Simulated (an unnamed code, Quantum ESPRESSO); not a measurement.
# Band offsets of the AlN/SiC(110) superlattice, 5 + 5 layers, a = 4.302 Å, part 2 of 7

Aim: valence and conduction offsets of the AlN/SiC(110) superlattice, 5 + 5 layers, a = 4.302 Å from the line-up of mean potentials.

Quantum ESPRESSO 7.5; plane-wave DFT, LDA, GBRV ultrasoft pseudopotentials; cross-check by the unnamed code with PAW datasets.

So far. Step 3 (Self-consistent run of bulk AlN): The run needed 8 iterations to bring the estimated error under 1e-07 Ry.

### Step 4. Bands along a path of bulk AlN

The density is frozen and the levels are solved along a path.

Input file a.bands.in:

```
&control
  prefix = 'a.bands'
  outdir = './out'
  pseudo_dir = './pseudo'
  calculation = 'bands'
/
&system
  ibrav = 0
  nat = 4
  ntyp = 2
  ecutwfc = 40
  ecutrho = 200
  occupations = 'smearing'
  smearing = 'fd'
  degauss = 0.002
  nbnd = 16
/
&electrons
  conv_thr = 1e-07
  mixing_beta = 0.5
  electron_maxstep = 120
/
ATOMIC_SPECIES
  Al  26.9815  al_lda_v1.uspp.F.UPF
  N   14.0070  n_lda_v1.2.uspp.F.UPF
CELL_PARAMETERS angstrom
  4.30200000000000 0.00000000000000 0.00000000000000
  0.00000000000000 3.04197337266453 0.00000000000000
  0.00000000000000 0.00000000000000 3.04197337266453
ATOMIC_POSITIONS crystal
  Al  0.000000000000 0.000000000000 0.000000000000
  N   0.250000000000 0.500000000000 0.000000000000
  Al  0.500000000000 0.500000000000 0.500000000000
  N   0.750000000000 0.000000000000 0.500000000000
K_POINTS crystal_b
6
  0.0000000000 0.0000000000 0.0000000000 20
  1.0000000000 0.0000000000 0.0000000000 1
  0.0000000000 0.0000000000 0.0000000000 20
  0.5000000000 0.0000000000 0.5000000000 1
  0.0000000000 0.0000000000 0.0000000000 20
  0.0000000000 0.5000000000 0.5000000000 1
```

The run is started by

```console
cp -r out/a.save out/a.bands.save
cp out/a.xml out/a.bands.xml
OMP_NUM_THREADS=1 mpirun -n 2 pw.x -nk 2 -in a.bands.in > a.bands.out
```

Log:

```text
[banner, memory and clock lines left out]
Program PWSCF v.7.5 starts

          URL

     Atomic positions and unit cell read from directory:
     ./out/a.bands.save/

     Found identity + ( -0.5000 -0.5000 -0.5000) symmetry
     This is a supercell, fractional translations are disabled
     Message from routine setup:
     using ibrav=0 with symmetry is DISCOURAGED, use correct ibrav instead

     G-vector sticks info

     bravais-lattice index     =            0
     lattice parameter (alat)  =       8.1296  a.u.
     unit-cell volume          =     268.6444 (a.u.)^3
     number of atoms/cell      =            4
     number of atomic types    =            2
     number of electrons       =        16.00
     number of Kohn-Sham states=           16
     kinetic-energy cutoff     =      40.0000  Ry
     charge density cutoff     =     200.0000  Ry
     Exchange-correlation= SLA  PZ   NOGX NOGC
                           (   1   1   0   0   0   0   0)

     celldm(1)=   8.129602  celldm(2)=   0.000000  celldm(3)=   0.000000
     celldm(4)=   0.000000  celldm(5)=   0.000000  celldm(6)=   0.000000

     crystal axes: (cart. coord. in units of alat)
               a(1) = (   1.000000   0.000000   0.000000 )
               a(2) = (   0.000000   0.707107   0.000000 )
               a(3) = (   0.000000   0.000000   0.707107 )

     reciprocal axes: (cart. coord. in units 2 pi/alat)
               b(1) = (  1.000000  0.000000  0.000000 )
               b(2) = (  0.000000  1.414214  0.000000 )
               b(3) = (  0.000000  0.000000  1.414214 )

     PseudoPot. # 1 for Al read from file:
     ./pseudo/al_lda_v1.uspp.F.UPF
     Pseudo is Ultrasoft + core correction, Zval =  3.0
     Generated by new atomic code, or converted to UPF format
     Using radial grid of  893 points,  3 beta functions with:
                l(1) =   0
                l(2) =   1
                l(3) =   2
     Q(r) pseudized with  8 coefficients,  rinner =    0.900   0.900   0.900
                                                       0.900   0.900

     PseudoPot. # 2 for N  read from file:
     ./pseudo/n_lda_v1.2.uspp.F.UPF
     Pseudo is Ultrasoft + core correction, Zval =  5.0
     Generated by new atomic code, or converted to UPF format
     Using radial grid of  729 points,  4 beta functions with:
                l(1) =   0
                l(2) =   0
                l(3) =   1
                l(4) =   1
     Q(r) pseudized with  8 coefficients,  rinner =    0.900   0.900   0.900

     atomic species   valence    mass     pseudopotential
     Al                3.00    26.98150     Al( 1.00)
     N                 5.00    14.00700     N ( 1.00)

      8 Sym. Ops. (no inversion) found

   Cartesian axes

     site n.     atom                  positions (alat units)
         1        Al     tau(   1) = (   0.0000000   0.0000000   0.0000000  )
         2        N      tau(   2) = (   0.2500000   0.3535534   0.0000000  )
         3        Al     tau(   3) = (   0.5000000   0.3535534   0.3535534  )
         4        N      tau(   4) = (   0.7500000   0.0000000   0.3535534  )

     number of k points=    63  Fermi-Dirac smearing, width (Ry)=  0.0020
                       cart. coord. in units 2pi/alat
        k(    1) = (   0.0000000   0.0000000   0.0000000), wk =   0.0317460
        k(    2) = (   0.0500000   0.0000000   0.0000000), wk =   0.0317460
        k(    3) = (   0.1000000   0.0000000   0.0000000), wk =   0.0317460
        k(    4) = (   0.1500000   0.0000000   0.0000000), wk =   0.0317460
        k(    5) = (   0.2000000   0.0000000   0.0000000), wk =   0.0317460
        k(    6) = (   0.2500000   0.0000000   0.0000000), wk =   0.0317460
        k(    7) = (   0.3000000   0.0000000   0.0000000), wk =   0.0317460
        k(    8) = (   0.3500000   0.0000000   0.0000000), wk =   0.0317460
        k(    9) = (   0.4000000   0.0000000   0.0000000), wk =   0.0317460
        k(   10) = (   0.4500000   0.0000000   0.0000000), wk =   0.0317460
        k(   11) = (   0.5000000   0.0000000   0.0000000), wk =   0.0317460
        k(   12) = (   0.5500000   0.0000000   0.0000000), wk =   0.0317460
        k(   13) = (   0.6000000   0.0000000   0.0000000), wk =   0.0317460
        k(   14) = (   0.6500000   0.0000000   0.0000000), wk =   0.0317460
        k(   15) = (   0.7000000   0.0000000   0.0000000), wk =   0.0317460
        k(   16) = (   0.7500000   0.0000000   0.0000000), wk =   0.0317460
        k(   17) = (   0.8000000   0.0000000   0.0000000), wk =   0.0317460
        k(   18) = (   0.8500000   0.0000000   0.0000000), wk =   0.0317460
        k(   19) = (   0.9000000   0.0000000   0.0000000), wk =   0.0317460
        k(   20) = (   0.9500000   0.0000000   0.0000000), wk =   0.0317460
        k(   21) = (   1.0000000   0.0000000   0.0000000), wk =   0.0317460
        k(   22) = (   0.0000000   0.0000000   0.0000000), wk =   0.0317460
        k(   23) = (   0.0250000   0.0000000   0.0353553), wk =   0.0317460
        k(   24) = (   0.0500000   0.0000000   0.0707107), wk =   0.0317460
        k(   25) = (   0.0750000   0.0000000   0.1060660), wk =   0.0317460
        k(   26) = (   0.1000000   0.0000000   0.1414214), wk =   0.0317460
        k(   27) = (   0.1250000   0.0000000   0.1767767), wk =   0.0317460
        k(   28) = (   0.1500000   0.0000000   0.2121320), wk =   0.0317460
        k(   29) = (   0.1750000   0.0000000   0.2474874), wk =   0.0317460
        k(   30) = (   0.2000000   0.0000000   0.2828427), wk =   0.0317460
        k(   31) = (   0.2250000   0.0000000   0.3181981), wk =   0.0317460
        k(   32) = (   0.2500000   0.0000000   0.3535534), wk =   0.0317460
        k(   33) = (   0.2750000   0.0000000   0.3889087), wk =   0.0317460
        k(   34) = (   0.3000000   0.0000000   0.4242641), wk =   0.0317460
        k(   35) = (   0.3250000   0.0000000   0.4596194), wk =   0.0317460
        k(   36) = (   0.3500000   0.0000000   0.4949747), wk =   0.0317460
        k(   37) = (   0.3750000   0.0000000   0.5303301), wk =   0.0317460
        k(   38) = (   0.4000000   0.0000000   0.5656854), wk =   0.0317460
        k(   39) = (   0.4250000   0.0000000   0.6010408), wk =   0.0317460
        k(   40) = (   0.4500000   0.0000000   0.6363961), wk =   0.0317460
        k(   41) = (   0.4750000   0.0000000   0.6717514), wk =   0.0317460
        k(   42) = (   0.5000000   0.0000000   0.7071068), wk =   0.0317460
        k(   43) = (   0.0000000   0.0000000   0.0000000), wk =   0.0317460
        k(   44) = (   0.0000000   0.0353553   0.0353553), wk =   0.0317460
        k(   45) = (   0.0000000   0.0707107   0.0707107), wk =   0.0317460
        k(   46) = (   0.0000000   0.1060660   0.1060660), wk =   0.0317460
[...]
-7.8587  -5.1095   2.2206   4.8263   5.3692   6.3432   7.1004   7.1004
    10.9864  12.3916  16.2030  19.4330  19.9519  19.9519  21.0195  22.6642

          k = 0.1250 0.0000 0.1768 (  1146 PWs)   bands (ev):

    -7.7711  -5.1562   2.3055   4.6600   5.4295   5.9671   7.0715   7.0715
    11.2712  12.6629  16.4257  19.2530  19.9917  19.9917  20.7836  22.4224

          k = 0.1500 0.0000 0.2121 (  1144 PWs)   bands (ev):

    -7.6655  -5.2086   2.3742   4.5217   5.5014   5.5578   7.0381   7.0382
    11.5876  12.9420  16.6713  19.0583  20.0023  20.0023  20.5050  22.1363

          k = 0.1750 0.0000 0.2475 (  1146 PWs)   bands (ev):

    -7.5429  -5.2646   2.4033   4.4415   5.1275   5.5838   7.0015   7.0015
    11.9281  13.2162  16.9173  18.8572  19.9663  19.9663  20.2060  21.8131

          k = 0.2000 0.0000 0.2828 (  1145 PWs)   bands (ev):

    -7.4048  -5.3221   2.3736   4.4430   4.6854   5.6753   6.9625   6.9625
    12.2879  13.4761  17.1302  18.6562  19.8760  19.8760  19.9183  21.4617

          k = 0.2250 0.0000 0.3182 (  1147 PWs)   bands (ev):

    -7.2527  -5.3795   2.2823   4.2393   4.5313   5.7744   6.9223   6.9224
    12.6635  13.7149  17.2636  18.4599  19.6830  19.7374  19.7374  21.0921

          k = 0.2500 0.0000 0.3536 (  1146 PWs)   bands (ev):

    -7.0886  -5.4352   2.1438   3.7959   4.6926   5.8791   6.8820   6.8821
    13.0526  13.9283  17.2700  18.2716  19.5381  19.5658  19.5658  20.7144

          k = 0.2750 0.0000 0.3889 (  1146 PWs)   bands (ev):

    -6.9151  -5.4878   1.9783   3.3613   4.9058   5.9872   6.8426   6.8426
    13.4525  14.1140  17.1359  18.0934  19.3784  19.3784  19.4860  20.3388

          k = 0.3000 0.0000 0.4243 (  1141 PWs)   bands (ev):

    -6.7355  -5.5365   1.8032   2.9417   5.1512   6.0963   6.8049   6.8049
    13.8595  14.2718  16.8974  17.9268  19.1889  19.1889  19.4833  19.9745

          k = 0.3250 0.0000 0.4596 (  1151 PWs)   bands (ev):

    -6.5537  -5.5804   1.6310   2.5432   5.4128   6.2033   6.7697   6.7698
    14.2656  14.4029  16.6107  17.7729  19.0075  19.0075  19.4763  19.6304

          k = 0.3500 0.0000 0.4950 (  1156 PWs)   bands (ev):

    -6.3745  -5.6190   1.4704   2.1728   5.6770   6.3055   6.7379   6.7379
    14.5097  14.6520  16.3326  17.6333  18.8413  18.8413  19.3144  19.4296

          k = 0.3750 0.0000 0.5303 (  1160 PWs)   bands (ev):

    -6.2038  -5.6520   1.3271   1.8377   5.9313   6.3994   6.7099   6.7099
    14.5948  14.9654  16.1410  17.5095  18.6951  18.6951  19.0336  19.3270

          k = 0.4000 0.0000 0.5657 (  1162 PWs)   bands (ev):

    -6.0484  -5.6790   1.2053   1.5462   6.1636   6.4820   6.6864   6.6864
    14.6609  15.0913  16.1652  17.4038  18.5721  18.5721  18.7944  19.1652

          k = 0.4250 0.0000 0.6010 (  1158 PWs)   bands (ev):

    -5.9158  -5.7001   1.1079   1.3067   6.3618   6.5501   6.6676   6.6676
    14.7104  15.0209  16.4209  17.3183  18.4746  18.4746  18.6022  18.9503

          k = 0.4500 0.0000 0.6364 (  1151 PWs)   bands (ev):

    -5.8138  -5.7152   1.0369   1.1278   6.5140   6.6010   6.6540   6.6541
    14.7447  14.8980  16.7597  17.2552  18.4039  18.4039  18.4616  18.7004

          k = 0.4750 0.0000 0.6718 (  1153 PWs)   bands (ev):

    -5.7493  -5.7242   0.9939   1.0170   6.6101   6.6324   6.6458   6.6458
    14.7649  14.8051  17.0653  17.2165  18.3612  18.3612  18.3758  18.4614

          k = 0.5000 0.0000 0.7071 (  1160 PWs)   bands (ev):

    -5.7272  -5.7272   0.9794   0.9794   6.6430   6.6430   6.6430   6.6430
    14.7716  14.7716  17.2034  17.2034  18.3469  18.3469  18.3469  18.3469

          k = 0.0000 0.0000 0.0000 (  1125 PWs)   bands (ev):

    -8.0172  -5.0166   2.0139   5.2590   5.2590   7.1559   7.1559   7.1559
    10.3935  11.7605  15.7658  19.8138  19.8138  19.8138  21.4198  23.1073

          k = 0.0000 0.0354 0.0354 (  1137 PWs)   bands (ev):

    -8.0038  -5.0149   2.0282   5.2272   5.2290   7.0974   7.1413   7.1413
    10.4570  11.8237  15.8143  19.7695  19.8330  19.8330  21.3971  23.0145

          k = 0.0000 0.0707 0.0707 (  1137 PWs)   bands (ev):

    -7.9639  -5.0098   2.0711   5.1379   5.1410   6.9319   7.0981   7.0982
    10.6404  12.0014  15.9568  19.6419  19.8900  19.8900  21.3294  22.7487

          k = 0.0000 0.1061 0.1061 (  1147 PWs)   bands (ev):

    -7.8978  -5.0019   2.1422   5.0015   5.0071   6.6835   7.0284   7.0284
    10.9248  12.2646  16.1852  19.4441  19.9830  19.9830  21.2173  22.3432

          k = 0.0000 0.1414 0.1414 (  1142 PWs)   bands (ev):

    -7.8061  -4.9918   2.2407   4.8192   4.8543   6.3786   6.9351   6.9351
    11.2852  12.5773  16.4875  19.1941  20.1090  20.1090  21.0619  21.8410

          k = 0.0000 0.1768 0.1768 (  1140 PWs)   bands (ev):

    -7.6895  -4.9805   2.3657   4.6045   4.6976   6.0391   6.8219   6.8219
    11.6942  12.9021  16.8485  18.9117  20.2643  20.2643  20.8640  21.0608

          k = 0.0000 0.2121 0.2121 (  1148 PWs)   bands (ev):

    -7.5492  -4.9692   2.5158   4.3678   4.5518   5.6808   6.6931   6.6931
    12.1219  13.1987  17.2511  18.6169  20.2889  20.4450  20.4450  20.6249

          k = 0.0000 0.2475 0.2475 (  1152 PWs)   bands (ev):

    -7.3867  -4.9589   2.6888   4.1190   4.4281   5.3146   6.5531   6.5531
    12.5339  13.4216  17.6756  18.3275  19.6354  20.1962  20.3486  20.6470

          k = 0.0000 0.2828 0.2828 (  1154 PWs)   bands (ev):

    -7.2037  -4.9507   2.8811   3.8682   4.3344   4.9480   6.4064   6.4064
    12.8872  13.5227  18.0498  18.0962  19.1494  19.7559  20.0462  20.8663

          k = 0.0000 0.3182 0.3182 (  1146 PWs)   bands (ev):

    -7.0027  -4.9454   3.0830   3.6294   4.2762   4.5862   6.2570   6.2570
    13.1315  13.4669  17.7658  18.4645  18.8893  19.4577  19.7541  21.0990

          k = 0.0000 0.3536 0.3536 (  1136 PWs)   bands (ev):

    -6.7864  -4.9436   3.2197   3.4801   4.2329   4.2565   6.1088   6.1089
    13.2197  13.2544  17.4627  18.6411  18.8713  19.3512  19.6039  21.3411

          k = 0.0000 0.3889 0.3889 (  1138 PWs)   bands (ev):

    -6.5583  -4.9454   3.0830   3.6294   3.8912   4.2762   5.9653   5.9654
    12.9226  13.1315  17.1597  18.4645  19.0410  19.4577  19.7541  21.5885

          k = 0.0000 0.4243 0.4243 (  1158 PWs)   bands (ev):

    -6.3229  -4.9507   2.8811   3.5637   3.8682   4.3344   5.8295   5.8296
    12.5233  12.8872  16.8763  18.0962  19.3276  19.7559  20.0462  21.8366

          k = 0.0000 0.4596 0.4596 (  1156 PWs)   bands (ev):

    -6.0853  -4.9589   2.6888   3.2536   4.1190   4.4281   5.7041   5.7041
    12.1025  12.5339  16.6210  17.6756  19.6757  20.1962  20.3486  22.0804

          k = 0.0000 0.4950 0.4950 (  1156 PWs)   bands (ev):

    -5.8520  -4.9692   2.5158   2.9646   4.3678   4.5518   5.5912   5.5912
    11.6938  12.1219  16.3970  17.2511  20.0460  20.6249  20.7231  22.3140

          k = 0.0000 0.5303 0.5303 (  1144 PWs)   bands (ev):

    -5.6305  -4.9805   2.3658   2.7017   4.6044   4.6976   5.4927   5.4927
    11.3205  11.6942  16.2059  16.8485  20.4089  20.8640  21.2864  22.5308

          k = 0.0000 0.5657 0.5657 (  1146 PWs)   bands (ev):

    -5.4296  -4.9918   2.2407   2.4709   4.8192   4.8543   5.4101   5.4101
    10.9985  11.2852  16.0484  16.4875  20.7413  21.0619  21.8410  22.7234

          k = 0.0000 0.6010 0.6010 (  1158 PWs)   bands (ev):

    -5.2587  -5.0019   2.1422   2.2793   5.0014   5.0071   5.3447   5.3447
    10.7387  10.9248  15.9251  16.1852  21.0234  21.2173  22.3432  22.8842

          k = 0.0000 0.6364 0.6364 (  1164 PWs)   bands (ev):

    -5.1277  -5.0098   2.0711   2.1348   5.1379   5.1410   5.2973   5.2973
    10.5484  10.6404  15.8368  15.9568  21.2387  21.3294  22.7487  23.0057

          k = 0.0000 0.6718 0.6718 (  1176 PWs)   bands (ev):

    -5.0449  -5.0149   2.0282   2.0446   5.2272   5.2289   5.2686   5.2686
    10.4324  10.4570  15.7836  15.8143  21.3738  21.3971  23.0145  23.0816

          k = 0.0000 0.7071 0.7071 (  1176 PWs)   bands (ev):

    -5.0166  -5.0166   2.0139   2.0139   5.2590   5.2590   5.2590   5.2590
    10.3935  10.3935  15.7658  15.7658  21.4198  21.4198  23.1073  23.1073

     XML data file, pseudopotentials, collected wavefunctions

```

Numbers from this step:

```
valence top, on the run's zero       : 7.156 eV
conduction bottom, on the run's zero : 10.39 eV
gap by band count                    : 3.238 eV
```

Band numbers count within the set of bands kept for display; the cell holds two formula units, so the X point along 001 folds onto the zone centre. The electronic bands at the labelled points (eV, zero at the Fermi level, which the smearing puts inside the gap; v1 is the highest filled band, c1 the lowest empty one):

```csv
point,v4,v3,v2,v1,c1,c2,c3,c4
L,-2.80,-2.80,-2.80,-2.80,5.33,5.33,7.76,7.76
halfway,-4.75,-3.57,-2.56,-2.56,3.61,4.48,7.82,8.83
Γ,-4.19,-2.29,-2.29,-2.29,0.95,2.32,6.32,10.37
halfway,-5.21,-5.19,-3.34,-3.34,3.77,3.81,8.02,9.20
X,-4.19,-4.19,-4.19,-4.19,0.95,0.95,6.32,6.32
```

The electronic bands as a text plot (rows in eV, shown from -8.5 to 6.3 only):

```
    6.0 |                         ++                            +
    5.4 |++++++++
    4.8 |       +++++++
    4.2 |          ++  ++                    ++++
    3.5 |            ++  +++              +++ ++++++++
    2.9 |              ++   ++++       +++ +++      +++++
    2.3 |                +++    +++++++   +            +++
    1.7 |                   ++         +++               ++++
    1.1 |                     +++++++++                     +++++
    0.5 |
   -0.1 |
   -0.8 |
   -1.4 |
   -2.0 |                       *****
   -2.6 |*************************  **********
   -3.2 |  **********       **          ***   ******
   -3.8 |       ***  ***********           ***      ***********
   -4.5 |          **** ***  **************   **         ********
   -5.1 |              ******             ****************
   -5.7 |            **                       ********
   -6.3 |          **                         ***********
   -6.9 |        **    *******          ******        *******
   -7.5 |      ********       **********                    *****
   -8.2 |********
         L                        Γ                             X
```

### Step 5. Potential by pp.x of bulk AlN

plot_num = 11 writes the bare and Hartree potential, whose mean serves as the common reference.

Input file a.pot.in:

```
&inputpp
  prefix = 'a'
  outdir = './out'
  filplot = 'a.pot.dat'
  plot_num = 11
/
```

The run is started by

```console
OMP_NUM_THREADS=1 mpirun -n 2 pp.x -in a.pot.in > a.pot.out
```

Log:

```text
[banner, memory and clock lines left out]
Program POST-PROC v.7.5 starts

          URL

     ./out/a.save/

     IMPORTANT: XC functional enforced from input :
     Exchange-correlation= PZ
                           (   1   1   0   0   0   0   0)
     Any further DFT definition will be discarded
     Please, verify this is what you really want

     Calling punch_plot, plot_num =  11
     Writing data to file  a.pot.dat
     Message from routine chdens:
     namelist plot not found or invalid, exiting
```

Electrostatic potential energy of an electron; zero at the Fermi level, which the smearing puts inside the gap. Potential energy, planar mean against z:

z (Å), potential energy, planar mean (eV) and a bar from the least value:
```
     0.00      -13.0 
     0.12      -12.3 ##
     0.24      -10.4 ########
     0.37       -8.0 ################
     0.49       -5.8 #######################
     0.61       -4.3 ############################
     0.73       -3.6 ##############################
     0.85       -3.8 #############################
     0.97       -4.9 ##########################
     1.10       -6.8 ####################
     1.22       -9.2 ############
     1.34      -11.5 #####
     1.46      -12.8 #
     1.58      -12.8 #
     1.70      -11.5 #####
     1.83       -9.2 ############
     1.95       -6.8 ####################
     2.07       -4.9 ##########################
     2.19       -3.8 #############################
     2.31       -3.6 ##############################
     2.43       -4.3 ############################
     2.56       -5.8 #######################
     2.68       -8.0 ################
     2.80      -10.4 ########
     2.92      -12.3 ##
```

(Part 2 of 7 ends here.)

[Logs are printed without paths, hosts, clocks, repeated set-up lines and the standing remarks that a program may print on its own settings, such as how far it seeks lower states.]

[Hosts, paths, dates, database ids (printed as entryN), source tags and the programs' standing remarks are cut or masked in the printed files.]

[Maps of the electrostatic potential energy from the unnamed code leave out the sawtooth potential of an applied field or a dipole correction, so their vacuum need not be flat; planar profiles and work functions include it.]
